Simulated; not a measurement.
# Calculated records

```xyz
3
Lattice="4.025 0.000 0.000 -2.012 3.486 0.000 0.000 0.000 21.479" Properties=species:S:1:pos:R:3 subject="1T-SbSI monolayer in a perpendicular field" method="plane-wave DFT, PBE-D3(BJ), built-in PAW (and 4 further levels or steps)" program="unnamed code" settings_of_one_run="cutoff 420 eV, 12×12×1 k-mesh, smearing width 0.02585 eV, 1 layers, stack 1T-SbSI monolayer" cost="13 runs, 3.5 min in all on 4 threads of Arm Neoverse V2, shared host (the runs of this entry)" notes="The program’s warnings: xc potential rough in thin density. Semilocal functionals give gaps that are too small, and excitons are not included. The field series itself is without spin-orbit coupling." gap_without_field="1.60 eV" ionisation_energy_upper_face="6.02 eV" electron_affinity_upper_face="4.41 eV" step_between_the_vacuum_levels="0.423 eV" equivalent_conductor_thickness_atoms_held="5.51 Å" equivalent_conductor_thickness_atoms_relaxed="5.62 Å" largest_split_over_2k_that_stays_linear_in_k_at_0_v_a="1.57 eV Å" largest_split_over_2k_that_stays_linear_in_k_at_0p3_v_a="1.52 eV Å"
I     2.012    1.162    9.000
Sb    0.000    0.000   11.148
S     0.000    2.324   12.479
```

[Logs are printed without paths, hosts, clocks, repeated set-up lines and the standing remarks that a program may print on its own settings, such as how far it seeks lower states.]

[Hosts, paths, dates, database ids (printed as entryN), source tags and the programs' standing remarks are cut or masked in the printed files.]

[Maps of the electrostatic potential energy from the program leave out the sawtooth potential of an applied field or a dipole correction, so their vacuum need not be flat; planar profiles and work functions include it.]
